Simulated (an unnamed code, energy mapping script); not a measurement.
# Spin model of LuNiO2 in the infinite layer structure from collinear orders, part 2 of 3

Wanted: the magnetic order of LuNiO2 in the infinite layer structure, its couplings and an estimate of its ordering temperature, by PBEsol+U (5.7 eV).

PBEsol with U = 5.7 eV on Ni d, ortho-atomic projectors; plane waves, U on orthogonalised atomic orbitals unless named otherwise, collinear spin, no spin–orbit coupling.

So far. Step 4 (Parallel start in cell A (8 atoms)): The run ends ferromagnetic.

## 5. Compensated +− start in cell A (8 atoms)

This order reverses 2 of the 2 neighbours at 2.99 Å, 2 of the 4 neighbours at 3.84 Å and 4 of the 8 neighbours at 4.87 Å, counted for an average magnetic atom.

The input, input.yaml:

```yaml
crystal:
  lattice:
    - [3.841038477, 0.0, 0.0]
    - [0.0, 3.841038477, 2.991306887]
    - [0.0, -3.841038477, 2.991306887]
  atoms:
    - { symbol: Lu, position: [0.5, 0.5, 0.0] }
    - { symbol: Lu, position: [0.5, 0.0, 0.5] }
    - { symbol: Ni, position: [0.0, 0.0, 0.0], spin: 2.0 }
    - { symbol: Ni, position: [0.0, 0.5, 0.5], spin: -2.0 }
    - { symbol: O, position: [0.5, 0.0, 0.0] }
    - { symbol: O, position: [0.5, 0.5, 0.5] }
    - { symbol: O, position: [0.0, 0.25, 0.75] }
    - { symbol: O, position: [0.0, 0.75, 0.25] }
magnetization:
  spin_polarized: true
kpoints:
  mp_grid: { grid: [9, 8, 8] }
hamiltonian:
  xc: pbesol
  hubbard:
    sites:
      - { species: Ni, l: d, u_eff: 5.7 }
      - { site: 2, l: d, u_eff: 5.7, starting_ns: [{ spin: up, occupation_matrix: ni2_major }, { spin: down, occupation_matrix: ni2_minor }] }
      - { site: 3, l: d, u_eff: 5.7, starting_ns: [{ spin: up, occupation_matrix: ni2_minor }, { spin: down, occupation_matrix: ni2_major }] }
    projectors: ortho-atomic
    occupation_matrices:
      ni2_major:
        matrix:
          - [0.921, 0.0, 0.0, 0.0, 0.0]
          - [0.0, 0.979, 0.0, 0.0, 0.0]
          - [0.0, 0.0, 0.979, 0.0, 0.0]
          - [0.0, 0.0, 0.0, 0.935, 0.0]
          - [0.0, 0.0, 0.0, 0.0, 0.985]
      ni2_minor:
        matrix:
          - [0.887, 0.0, 0.0, 0.0, 0.0]
          - [0.0, 0.973, 0.0, 0.0, 0.0]
          - [0.0, 0.0, 0.973, 0.0, 0.0]
          - [0.0, 0.0, 0.0, 0.16, 0.0]
          - [0.0, 0.0, 0.0, 0.0, 0.981]
scf:
  occupations: { method: fermi_dirac, width: 0.05 }
output:
  eigenvalues: true
  write_density: true
  write_potential: true
  elf: true
  volumetric_format: npy
```

Run with:

```
dft run input.yaml --threads 4 --pin off --max-ram 8192MiB --backend cpu --events-out ev --progress --plain --runs-dir out
```

Numbers of over 12 decimals in the logs are rounded to 6 here.

Log:

```text
[...]
Crystal: 8 atoms, lattice volume = 88.265 Å³
Basis set: ecut = 420 eV, 1729 PW (Γ)
Bands: 69, of which v1, the nominal top of the filled ones, is band 55 counted from 1 (54 counted from 0)
Symmetry: 8 space group operations
[...]
k-points: 105 of 576
[...]
Starting moments: Σ|m| = 4 μB on 2 of 8 sites
Starting magnetic order: antiferromagnet; a translation exchanges its spin sublattices: spin-degenerate at every k-point
[...]
SCF iter   1: F=—  HF=-43083.975066 eV  |F-HF|=—  |Δ(HF+E_count)|=         —  Δρ=1.28e-1 (↑1.28e-1 ↓1.28e-1)  dr2=2.65e1  dr2_m=5.17e0  M=0.000 μB ∫|m|=1.734 μB  β_m=0.30  ethr=3.10e-3  ⟨swp⟩=5.4  Hψ=31836  notcnv=0  defer=25
[...]
SCF iter  16: F=-43079.020439 eV  HF=-43079.020439 eV  |F-HF|=1.43e-9  |Δ(HF+E_count)|=   1.24e-9  Δρ=2.77e-6 (↑2.77e-6 ↓2.77e-6)  dr2=8.82e-9  dr2_m=2.43e-9  M=0.000 μB ∫|m|=2.008 μB  ethr=9.09e-11  ⟨swp⟩=3.9  Hψ=20192  notcnv=0
SCF 1 converged in 16 iterations: F = -43079.020439 eV  dr2 = 8.82e-9
[...]
SCF converged after 16 iterations
Magnetization: 0.0000 μB (55.0000 up, 55.0000 down)
Absolute magnetization: 2.0064 μB (∫|ρ↑−ρ↓|, with the PAW one-centre terms)
[...]
Per-site moments (μB) at R_I (Å): [(-2.0405023699356095e-16, 1.004111), (2.0405023699356095e-16, 1.004111), (0.865923, 0.792214), (-0.865923, 0.792214), (0.033021, 0.792214), (-0.033021, 0.792214), (4.0166752312539286e-17, 0.792214), (-3.377206586449071e-17, 0.792214)]
Free energy (F): -43079.020439 eV
[...]
Internal energy: -43079.009821 eV  (E = F + TS)
E sigma→0 (E₀):  -43079.015130 eV
Entropy (-TS):   -0.010618 eV (-1.327 meV/atom)
Fermi energy:    16.878920 eV
[...]
--- Specified on-site occupations, and those of the state reported ---
  electrons in the specified blocks: 17.5460 specified, 17.5731 found
[...]
--- Band table (eV; the first three rows and the last of 210) ---
  k-point 0 ↑: bands = [... 51 lower, 14.2422, 14.6288, 15.0049, 15.8179, 16.2874, 18.3072, 20.1050, 20.1454, ... 10 higher]
  k-point 1 ↑: bands = [... 51 lower, 14.3459, 14.6129, 14.9703, 15.7475, 16.5047, 18.5218, 19.9985, 20.4672, ... 10 higher]
  k-point 2 ↑: bands = [... 51 lower, 14.5279, 14.5677, 14.8798, 15.5417, 17.1381, 19.0683, 19.9815, 20.6481, ... 10 higher]
  k-point 104 ↓: bands = [... 51 lower, 15.4546, 15.4770, 15.4781, 16.8754, 19.1008, 20.1829, 20.6212, 21.0187, ... 10 higher]
Occupation matrices written to <dir>
```

Run time: 21 s. Hardware: 4 threads of Arm Neoverse V2, shared host; peak memory 1.2 GiB; 81 s of CPU time.

Spin moment in the sphere by atom:

```
atom  spin moment in the sphere (μB)
 Lu1                           0.000
 Lu2                           0.000
 Ni3                           0.866
 Ni4                          -0.866
  O5                           0.033
  O6                          -0.033
  O7                           0.000
  O8                           0.000
```

The run ends antiferromagnetic, 35.05 meV a magnetic atom above the parallel order of its cell (energies taken at zero occupation width, not the printed F).

Spin density in the ac plane at fractional y = 0.000, with atoms of Lu and Ni and O within 0.2 Å of it.

Ten even steps from '0' (0.0 e/Å³) to '9' (3.2 e/Å³), each cell a mean:
```
53100000000013
10000000000000
00000000000000
00000000000000
00000000000000
00000000000000
00000000000000
00000000000000
00000000000000
00000000000000
00000000000000
00000000000000
00000000000000
00000000000000
00000000000000
42000000000012
97200000000038
```
Columns run along a (3.8 Å), rows up along c (4.9 Å). Atoms in or near the plane, at fractional coordinates: Lu at (0.50, 0.50), Ni at (0.00, 0.00), O at (0.50, 0.00).

ELF in the ac plane at fractional y = 0.000, with atoms of Lu and Ni and O within 0.2 Å of it. It is the smooth field of the valence electrons, not physical close to the nuclei.

Ten even steps from '_' (0.05) to '@' (0.86), each cell a mean:
```
**++::..++@@##**%%%%--..--++
----::..==%%@@@@@@##::..::--
........::++######==........
......____..::::::..____....
......______..::..______....
::..____..==####**--____..::
..______==%%@@@@@@##--____..
______..##@@@@@@@@@@++______
______::##@@@@@@@@@@++..____
..____..++@@@@@@@@%%==______
::..____::**%%%%%%++..____..
::....____..----::..____....
......______......______....
......__..==****++--........
::::....--##@@@@%%**::..::::
++==::..++@@%%##%%%%--..--++
##++::..++@@**--##%%==..--**
```
Columns run along a (3.8 Å), rows up along c (4.9 Å). Atoms in or near the plane, at fractional coordinates: Lu at (0.50, 0.50), Ni at (0.00, 0.00), O at (0.50, 0.00).

## 6. Run 3 (parallel; cell B, 8 atoms)

A new cell needs its own zero of energy.

This run holds the same structure in another cell (a 3.841 → 2.991 Å, b 4.868 → 5.432 Å, c 4.868 → 5.432 Å, α 104.2 → 90.0°).

The input, input.yaml:

```yaml
crystal:
  lattice:
    - [0.0, 0.0, -2.991306887]
    - [3.841038477, 3.841038477, 0.0]
    - [3.841038477, -3.841038477, 0.0]
  atoms:
    - { symbol: Lu, position: [0.5, 0.5, 0.0] }
    - { symbol: Lu, position: [0.5, 0.0, 0.5] }
    - { symbol: Ni, position: [0.0, 0.0, 0.0], spin: 2.0 }
    - { symbol: Ni, position: [0.0, 0.5, 0.5], spin: 2.0 }
    - { symbol: O, position: [0.0, 0.25, 0.25] }
    - { symbol: O, position: [0.0, 0.75, 0.75] }
    - { symbol: O, position: [0.0, 0.25, 0.75] }
    - { symbol: O, position: [0.0, 0.75, 0.25] }
magnetization:
  spin_polarized: true
kpoints:
  mp_grid: { grid: [12, 7, 7] }
hamiltonian:
  xc: pbesol
  hubbard:
    sites:
      - { species: Ni, l: d, u_eff: 5.7 }
      - { site: 2, l: d, u_eff: 5.7, starting_ns: [{ spin: up, occupation_matrix: ni2_major }, { spin: down, occupation_matrix: ni2_minor }] }
      - { site: 3, l: d, u_eff: 5.7, starting_ns: [{ spin: up, occupation_matrix: ni2_major }, { spin: down, occupation_matrix: ni2_minor }] }
    projectors: ortho-atomic
    occupation_matrices:
      ni2_major:
        matrix:
          - [0.921, 0.0, 0.0, 0.0, 0.0]
          - [0.0, 0.979, 0.0, 0.0, 0.0]
          - [0.0, 0.0, 0.979, 0.0, 0.0]
          - [0.0, 0.0, 0.0, 0.935, 0.0]
          - [0.0, 0.0, 0.0, 0.0, 0.985]
      ni2_minor:
        matrix:
          - [0.887, 0.0, 0.0, 0.0, 0.0]
          - [0.0, 0.973, 0.0, 0.0, 0.0]
          - [0.0, 0.0, 0.973, 0.0, 0.0]
          - [0.0, 0.0, 0.0, 0.16, 0.0]
          - [0.0, 0.0, 0.0, 0.0, 0.981]
scf:
  occupations: { method: fermi_dirac, width: 0.05 }
output:
  eigenvalues: true
```

Log:

```text
[...]
Crystal: 8 atoms, lattice volume = 88.265 Å³
Basis set: ecut = 420 eV, 1717 PW (Γ)
Bands: 69, of which v1, the nominal top of the filled ones, is band 55 counted from 1 (54 counted from 0)
Symmetry: 32 space group operations
[...]
k-points: 70 of 588
[...]
Starting moments: Σ|m| = 4 μB on 2 of 8 sites
[...]
k-point 1 ↑: bands = [... 51 lower, 14.1572, 14.1911, 15.0206, 15.0594, 16.4183, 17.8401, 18.4236, 19.0275, ... 10 higher]
  k-point 2 ↑: bands = [... 51 lower, 14.4591, 14.8461, 14.8829, 14.9863, 16.8360, 17.2719, 18.5656, 19.1245, ... 10 higher]
  k-point 69 ↓: bands = [... 51 lower, 15.0756, 15.9352, 15.9595, 19.4732, 20.1523, 20.3858, 20.4400, 20.6829, ... 10 higher]
Occupation matrices written to <dir>
[key lines of the parts left out:]
SCF converged after 16 iterations
Magnetization: 1.7749 μB (55.8874 up, 54.1126 down)
Free energy (F): -43079.087318 eV
Fermi energy:    17.254260 eV
```

It took 24 s on 4 threads; peak memory 1 GiB.

The run ends ferromagnetic. For each magnetic atom its energy differs from the parallel run of the first cell by 1.10 meV, an error that one common reference would have brought in.

## 7. Compensated +− start in cell B (8 atoms)

This order reverses 0 of the 2 neighbours at 2.99 Å, 4 of the 4 neighbours at 3.84 Å and 8 of the 8 neighbours at 4.87 Å, counted for an average magnetic atom.

input.yaml, as its differences from that of step 6:

```diff
@@ -9,3 +9,3 @@
     - { symbol: Ni, position: [0.0, 0.0, 0.0], spin: 2.0 }
-    - { symbol: Ni, position: [0.0, 0.5, 0.5], spin: 2.0 }
+    - { symbol: Ni, position: [0.0, 0.5, 0.5], spin: -2.0 }
     - { symbol: O, position: [0.0, 0.25, 0.25] }
@@ -24,3 +24,3 @@
       - { site: 2, l: d, u_eff: 5.7, starting_ns: [{ spin: up, occupation_matrix: ni2_major }, { spin: down, occupation_matrix: ni2_minor }] }
-      - { site: 3, l: d, u_eff: 5.7, starting_ns: [{ spin: up, occupation_matrix: ni2_major }, { spin: down, occupation_matrix: ni2_minor }] }
+      - { site: 3, l: d, u_eff: 5.7, starting_ns: [{ spin: up, occupation_matrix: ni2_minor }, { spin: down, occupation_matrix: ni2_major }] }
     projectors: ortho-atomic
```

Log:

```text
[...]
Crystal: 8 atoms, lattice volume = 88.265 Å³
Basis set: ecut = 420 eV, 1717 PW (Γ)
Bands: 69, of which v1, the nominal top of the filled ones, is band 55 counted from 1 (54 counted from 0)
Symmetry: 16 space group operations
[...]
k-points: 70 of 588
[...]
Starting moments: Σ|m| = 4 μB on 2 of 8 sites
[...]
k-point 1 ↑: bands = [... 51 lower, 14.6254, 15.4324, 15.4713, 15.8909, 16.4040, 18.5809, 18.9568, 20.5283, ... 10 higher]
  k-point 2 ↑: bands = [... 51 lower, 14.6689, 15.2774, 15.4167, 16.0523, 16.8294, 18.5003, 19.2447, 20.6835, ... 10 higher]
  k-point 69 ↓: bands = [... 51 lower, 14.9824, 15.0718, 15.1563, 16.6941, 19.4810, 20.2138, 20.5174, 20.6170, ... 10 higher]
Occupation matrices written to <dir>
[key lines of the parts left out:]
SCF converged after 18 iterations
Magnetization: 0.0000 μB (55.0000 up, 55.0000 down)
Free energy (F): -43079.052397 eV
Fermi energy:    16.610146 eV
```

The job ended after 14 s (4 threads; peak memory 1 GiB).

The run ends antiferromagnetic, 16.66 meV a magnetic atom above the parallel order of its cell (energies taken at zero occupation width, not the printed F).

## 8. Order 5: parallel, cell C of 8 atoms

A new cell needs its own zero of energy.

This run holds the same structure in another cell (a 2.991 → 3.841 Å, b 5.432 → 3.841 Å, c 5.432 → 5.983 Å).

The input, input.yaml:

```yaml
crystal:
  lattice:
    - [3.841038477, 0.0, 0.0]
    - [0.0, 3.841038477, 0.0]
    - [0.0, 0.0, 5.982613774]
  atoms:
    - { symbol: Lu, position: [0.5, 0.5, 0.25] }
    - { symbol: Lu, position: [0.5, 0.5, 0.75] }
    - { symbol: Ni, position: [0.0, 0.0, 0.0], spin: 2.0 }
    - { symbol: Ni, position: [0.0, 0.0, 0.5], spin: 2.0 }
    - { symbol: O, position: [0.5, 0.0, 0.0] }
    - { symbol: O, position: [0.5, 0.0, 0.5] }
    - { symbol: O, position: [0.0, 0.5, 0.0] }
    - { symbol: O, position: [0.0, 0.5, 0.5] }
magnetization:
  spin_polarized: true
kpoints:
  mp_grid: { grid: [9, 9, 6] }
hamiltonian:
  xc: pbesol
  hubbard:
    sites:
      - { species: Ni, l: d, u_eff: 5.7 }
      - { site: 2, l: d, u_eff: 5.7, starting_ns: [{ spin: up, occupation_matrix: ni2_major }, { spin: down, occupation_matrix: ni2_minor }] }
      - { site: 3, l: d, u_eff: 5.7, starting_ns: [{ spin: up, occupation_matrix: ni2_major }, { spin: down, occupation_matrix: ni2_minor }] }
    projectors: ortho-atomic
    occupation_matrices:
      ni2_major:
        matrix:
          - [0.921, 0.0, 0.0, 0.0, 0.0]
          - [0.0, 0.979, 0.0, 0.0, 0.0]
          - [0.0, 0.0, 0.979, 0.0, 0.0]
          - [0.0, 0.0, 0.0, 0.935, 0.0]
          - [0.0, 0.0, 0.0, 0.0, 0.985]
      ni2_minor:
        matrix:
          - [0.887, 0.0, 0.0, 0.0, 0.0]
          - [0.0, 0.973, 0.0, 0.0, 0.0]
          - [0.0, 0.0, 0.973, 0.0, 0.0]
          - [0.0, 0.0, 0.0, 0.16, 0.0]
          - [0.0, 0.0, 0.0, 0.0, 0.981]
scf:
  occupations: { method: fermi_dirac, width: 0.05 }
output:
  eigenvalues: true
```

Log:

```text
[...]
Crystal: 8 atoms, lattice volume = 88.265 Å³
Basis set: ecut = 420 eV, 1739 PW (Γ)
Bands: 69, of which v1, the nominal top of the filled ones, is band 55 counted from 1 (54 counted from 0)
Symmetry: 32 space group operations
[...]
k-points: 60 of 486
[...]
Starting moments: Σ|m| = 4 μB on 2 of 8 sites
[...]
k-point 1 ↑: bands = [... 51 lower, 13.4598, 13.6132, 13.6132, 13.7790, 14.6029, 16.5645, 18.3573, 20.4644, ... 10 higher]
  k-point 2 ↑: bands = [... 51 lower, 13.4864, 13.5544, 13.5544, 13.7370, 14.3717, 17.4407, 18.9559, 19.6984, ... 10 higher]
  k-point 59 ↓: bands = [... 51 lower, 15.4158, 15.4249, 15.4249, 19.3510, 19.3510, 20.8318, 20.8318, 21.4930, ... 10 higher]
Occupation matrices written to <dir>
[key lines of the parts left out:]
SCF converged after 16 iterations
Magnetization: 1.7303 μB (55.8651 up, 54.1349 down)
Free energy (F): -43079.090405 eV
Fermi energy:    17.307668 eV
```

The job ended after 23 s (4 threads; peak memory 0.97 GiB).

The run ends ferromagnetic. For each magnetic atom its energy differs from the parallel run of the first cell by -0.97 meV, an error that one common reference would have brought in.

## 9. Compensated +− start in cell C (8 atoms)

This order reverses 2 of the 2 neighbours at 2.99 Å, 0 of the 4 neighbours at 3.84 Å and 8 of the 8 neighbours at 4.87 Å, counted for an average magnetic atom.

input.yaml, as its differences from that of step 8:

```diff
@@ -9,3 +9,3 @@
     - { symbol: Ni, position: [0.0, 0.0, 0.0], spin: 2.0 }
-    - { symbol: Ni, position: [0.0, 0.0, 0.5], spin: 2.0 }
+    - { symbol: Ni, position: [0.0, 0.0, 0.5], spin: -2.0 }
     - { symbol: O, position: [0.5, 0.0, 0.0] }
@@ -24,3 +24,3 @@
       - { site: 2, l: d, u_eff: 5.7, starting_ns: [{ spin: up, occupation_matrix: ni2_major }, { spin: down, occupation_matrix: ni2_minor }] }
-      - { site: 3, l: d, u_eff: 5.7, starting_ns: [{ spin: up, occupation_matrix: ni2_major }, { spin: down, occupation_matrix: ni2_minor }] }
+      - { site: 3, l: d, u_eff: 5.7, starting_ns: [{ spin: up, occupation_matrix: ni2_minor }, { spin: down, occupation_matrix: ni2_major }] }
     projectors: ortho-atomic
```

Log:

```text
[...]
Crystal: 8 atoms, lattice volume = 88.265 Å³
Basis set: ecut = 420 eV, 1739 PW (Γ)
Bands: 69, of which v1, the nominal top of the filled ones, is band 55 counted from 1 (54 counted from 0)
Symmetry: 16 space group operations
[...]
k-points: 60 of 486
[...]
Starting moments: Σ|m| = 4 μB on 2 of 8 sites
[...]
k-point 1 ↑: bands = [... 51 lower, 13.7760, 13.9543, 13.9543, 15.1085, 16.6230, 18.4617, 19.6587, 20.4629, ... 10 higher]
  k-point 2 ↑: bands = [... 51 lower, 13.8893, 13.9213, 13.9213, 14.9359, 17.4851, 19.0194, 19.6805, 19.7283, ... 10 higher]
  k-point 59 ↓: bands = [... 51 lower, 14.9759, 15.4055, 15.4291, 17.9522, 19.1605, 19.3590, 20.8292, 20.8343, ... 10 higher]
Occupation matrices written to <dir>
[key lines of the parts left out:]
SCF converged after 15 iterations
Magnetization: 0.0000 μB (55.0000 up, 55.0000 down)
Free energy (F): -43079.093312 eV
Fermi energy:    17.310986 eV
```

It took 11 s on 4 threads; peak memory 0.93 GiB; 41 s of CPU time.

The run ends antiferromagnetic, 1.58 meV a magnetic atom below the parallel order of its cell (energies taken at zero occupation width, not the printed F).

## 10. Run 7 (parallel; cell D, 8 atoms)

A new cell needs its own zero of energy.

This run holds the same structure in another cell (a 3.841 → 4.868 Å, b 3.841 → 4.868 Å, c 5.983 → 4.868 Å, α 90.0 → 104.2°, β 90.0 → 112.2°, γ 90.0 → 112.2°).

The input, input.yaml:

```yaml
crystal:
  lattice:
    - [3.841038477, 0.0, 2.991306887]
    - [0.0, -3.841038477, -2.991306887]
    - [0.0, 3.841038477, -2.991306887]
  atoms:
    - { symbol: Lu, position: [0.5, 0.25, 0.75] }
    - { symbol: Lu, position: [0.5, 0.75, 0.25] }
    - { symbol: Ni, position: [0.0, 0.5, 0.5], spin: 2.0 }
    - { symbol: Ni, position: [0.0, 0.0, 0.0], spin: 2.0 }
    - { symbol: O, position: [0.5, 0.75, 0.75] }
    - { symbol: O, position: [0.5, 0.25, 0.25] }
    - { symbol: O, position: [0.0, 0.25, 0.75] }
    - { symbol: O, position: [0.0, 0.75, 0.25] }
magnetization:
  spin_polarized: true
kpoints:
  mp_grid: { grid: [9, 9, 9] }
hamiltonian:
  xc: pbesol
  hubbard:
    sites:
      - { species: Ni, l: d, u_eff: 5.7 }
      - { site: 2, l: d, u_eff: 5.7, starting_ns: [{ spin: up, occupation_matrix: ni2_major }, { spin: down, occupation_matrix: ni2_minor }] }
      - { site: 3, l: d, u_eff: 5.7, starting_ns: [{ spin: up, occupation_matrix: ni2_major }, { spin: down, occupation_matrix: ni2_minor }] }
    projectors: ortho-atomic
    occupation_matrices:
      ni2_major:
        matrix:
          - [0.921, 0.0, 0.0, 0.0, 0.0]
          - [0.0, 0.979, 0.0, 0.0, 0.0]
          - [0.0, 0.0, 0.979, 0.0, 0.0]
          - [0.0, 0.0, 0.0, 0.935, 0.0]
          - [0.0, 0.0, 0.0, 0.0, 0.985]
      ni2_minor:
        matrix:
          - [0.887, 0.0, 0.0, 0.0, 0.0]
          - [0.0, 0.973, 0.0, 0.0, 0.0]
          - [0.0, 0.0, 0.973, 0.0, 0.0]
          - [0.0, 0.0, 0.0, 0.16, 0.0]
          - [0.0, 0.0, 0.0, 0.0, 0.981]
scf:
  occupations: { method: fermi_dirac, width: 0.05 }
output:
  eigenvalues: true
```

Log:

```text
[...]
Crystal: 8 atoms, lattice volume = 88.265 Å³
Basis set: ecut = 420 eV, 1729 PW (Γ)
Bands: 69, of which v1, the nominal top of the filled ones, is band 55 counted from 1 (54 counted from 0)
Symmetry: 32 space group operations
[...]
k-points: 75 of 729
[...]
Starting moments: Σ|m| = 4 μB on 2 of 8 sites
[...]
k-point 1 ↑: bands = [... 51 lower, 14.6802, 14.8412, 14.8772, 15.1385, 16.4930, 16.6742, 17.9837, 18.4073, ... 10 higher]
  k-point 2 ↑: bands = [... 51 lower, 14.5404, 14.6756, 14.7677, 14.9799, 17.1408, 17.6375, 17.6607, 19.0554, ... 10 higher]
  k-point 74 ↓: bands = [... 51 lower, 15.5475, 15.5475, 15.5951, 19.3166, 19.7552, 20.6289, 21.1118, 21.1532, ... 10 higher]
Occupation matrices written to <dir>
[key lines of the parts left out:]
SCF converged after 15 iterations
Magnetization: 1.7632 μB (55.8816 up, 54.1184 down)
Free energy (F): -43079.091024 eV
Fermi energy:    17.262933 eV
```

Run time: 27 s. Hardware: 4 threads; peak memory 1.1 GiB; 1.8 min of CPU time.

The run ends ferromagnetic. For each magnetic atom its energy differs from the parallel run of the first cell by -1.45 meV, an error that one common reference would have brought in.

(Continued in part 3 of 3.)

[Logs and program files are shortened in this print: banners, set-up blocks, solver, clock and traceback lines can be left out without a mark of their own.]

[Logs are printed without paths, hosts, clocks, repeated set-up lines and the standing remarks that a program may print on its own settings, such as how far it seeks lower states.]

[Hosts, paths, dates, database ids (printed as entryN), source tags and the programs' standing remarks are cut or masked in the printed files.]

[Where a cell is said to come from a database of computed structures, the database is the Materials Project.]
